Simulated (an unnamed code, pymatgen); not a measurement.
# Diffraction from KLiIBr with Li on site 4 exchanged with K on site 3

```cif
data_sample
_cell_length_a 4.39446
_cell_length_b 4.39446
_cell_length_c 6.63247
_cell_angle_alpha 90.0000
_cell_angle_beta 90.0000
_cell_angle_gamma 90.0000
_space_group_name_H-M_alt 'P4/mmm'
_space_group_IT_number 123
loop_
_space_group_symop_operation_xyz
  'x,y,z'
  '-x,-y,-z'
  '-y,x,z'
  'y,-x,-z'
  '-x,-y,z'
  'x,y,-z'
  'y,-x,z'
  '-y,x,-z'
  'x,-y,-z'
  '-x,y,z'
  '-y,-x,-z'
  'y,x,z'
  '-x,y,-z'
  'x,-y,z'
  'y,x,-z'
  '-y,-x,z'
loop_
_atom_site_label
_atom_site_type_symbol
_atom_site_fract_x
_atom_site_fract_y
_atom_site_fract_z
_atom_site_occupancy
  I1 I 0.500000 0.500000 0.000000 1
  Br1 Br 0.000000 0.000000 0.500000 1
  K1 K 0.500000 0.500000 0.500000 1
  Li1 Li 0.000000 0.000000 0.000000 1
```

A made-up structure: cell and coordinates come from a PBEsol relaxation of a made-up starting structure.

The pattern is calculated, not measured: kinematic powder X-ray diffraction, neutral independent atoms without anomalous dispersion, Lorentz-polarisation factor of an unpolarised beam without monochromator (pymatgen; no thermal factor).

Radiation: Cu Kα1 X-rays, λ = 1.54056 Å; lines of intensity 0.1 or more. Sites are counted in the order of the table. The series: Li on site 4 exchanged with K on site 3. At x = 0.5 the mixed sites hold 0.5 K, 0.5 Li (multiplicity 1); 0.5 Li, 0.5 K (multiplicity 1), and the other members scale with x.

The cell is held, so positions stay and only intensities move (strongest line of each pattern = 100).

```
2θ (°)  hkl  x = 0   0.15    0.2    0.3    0.5
 13.34  001    0.1    1.1    1.6    3.0    7.1
 20.19  100   19.3   14.3   12.8   10.0    5.5
 24.28  101  100.0  100.0  100.0  100.0  100.0
 26.86  002   48.8   48.8   48.8   48.8   48.8
 28.70  110   81.9   81.9   81.9   81.9   81.9
 31.77  111   <0.1    0.6    0.9    1.6    3.6
 33.84  102   10.1    7.6    6.8    5.4    3.0
 39.72  112   66.3   66.3   66.3   66.3   66.3
 40.78  003   <0.1   <0.1    0.1    0.2    0.5
 41.04  200   30.1   30.1   30.1   30.1   30.1
 43.35  201   <0.1    0.3    0.4    0.7    1.5
 45.91  103   18.2   18.2   18.2   18.2   18.2
 46.15  210    4.0    3.0    2.7    2.2    1.3
 48.26  211   31.5   31.5   31.5   31.5   31.5
 49.74  202   33.9   33.9   33.9   33.9   33.9
 50.63  113   <0.1    0.2    0.3    0.5    1.0
 54.21  212    4.8    3.7    3.3    2.7    1.6
 55.36  004    6.1    6.1    6.1    6.1    6.1
 59.24  203   <0.1    0.1    0.2    0.3    0.6
 59.44  220    9.8    9.8    9.8    9.8    9.8
 59.54  104    1.8    1.4    1.2    1.0    0.6
 61.22  221   <0.1    0.1    0.2    0.3    0.6
 63.26  213   14.1   14.1   14.1   14.1   14.1
 63.45  300    0.7    0.6    0.5    0.4    0.2
 63.55  114   15.9   15.9   15.9   15.9   15.9
 65.17  301    6.5    6.5    6.5    6.5    6.5
 66.39  222   13.9   13.9   13.9   13.9   13.9
 67.33  310   13.3   13.3   13.3   13.3   13.3
 68.99  311   <0.1    0.2    0.2    0.4    0.8
 70.18  302    1.1    0.8    0.8    0.6    0.4
 71.18  204   11.3   11.3   11.3   11.3   11.3
 73.88  312   20.3   20.3   20.3   20.3   20.3
 74.60  223   <0.1   <0.1    0.1    0.2    0.3
 74.68  105    4.4    4.4    4.4    4.4    4.4
 74.86  214    1.8    1.4    1.2    1.0    0.6
```

Among lines that reach an intensity of 2 and stay in both lists, at x = 0.5 001 rises most in proportion (0.1 to 7.1) and 100 falls most (19.3 to 5.5). Each list is scaled to its own strongest line, so a change of that line moves all others; ratios of lines are what counts.

The contrast between Li and K is 16 electrons for X-rays and 5.57 fm for neutrons (-1.9 and 3.67 fm).

The same ends with neutrons of λ = 2.52 Å (no thermal factor), 2θ from 0° to 120°, the lines of either list (24 at most); a dash means under 0.1:

```
2θ (°)  hkl  x = 0    0.5
 21.90  001   37.0    1.7
 33.32  100   10.9    1.5
 40.23  101  100.0  100.0
 44.66  002   37.5   37.5
 47.84  110   66.7   66.7
 53.20  111   29.3    1.3
 56.85  102    8.6    1.2
 67.52  112   78.1   78.1
 69.49  003    4.9    0.2
 69.98  200   37.2   37.2
 74.33  201   18.1    0.8
 79.28  103   35.4   35.4
 79.75  210    5.5    0.8
 83.93  211   66.8   66.8
 86.93  202   58.4   58.4
 88.77  113   15.0    0.7
 96.36  212    9.3    1.3
 98.91  004   13.3   13.3
107.90  203   13.7    0.6
108.38  220   26.1   26.1
108.62  104    4.5    0.6
112.80  221   13.7    0.6
118.15  213   58.7   58.7
118.67  300    2.3    0.3
```

Measured cost of this study's runs, whether or not they are used above (KLiIBr), all on 4 threads of Arm Neoverse V1, shared host:

| program | run | level | atoms | k-mesh | cutoff | runs | wall time |
| --- | --- | --- | --- | --- | --- | --- | --- |
| pymatgen | X-ray powder pattern | – | – | – | – | 2 | 1.6 to 1.7 s each |
| pymatgen | neutron powder pattern | – | – | – | – | 2 | 1.6 to 1.7 s each |
| unnamed code | cell relaxation | PBEsol | 4 | 6×6×4 | 420 eV | 1 | 6.3 s |

[Logs are printed without paths, hosts, clocks, repeated set-up lines and the standing remarks that a program may print on its own settings, such as how far it seeks lower states.]

[A formula made up here can match a known compound.]
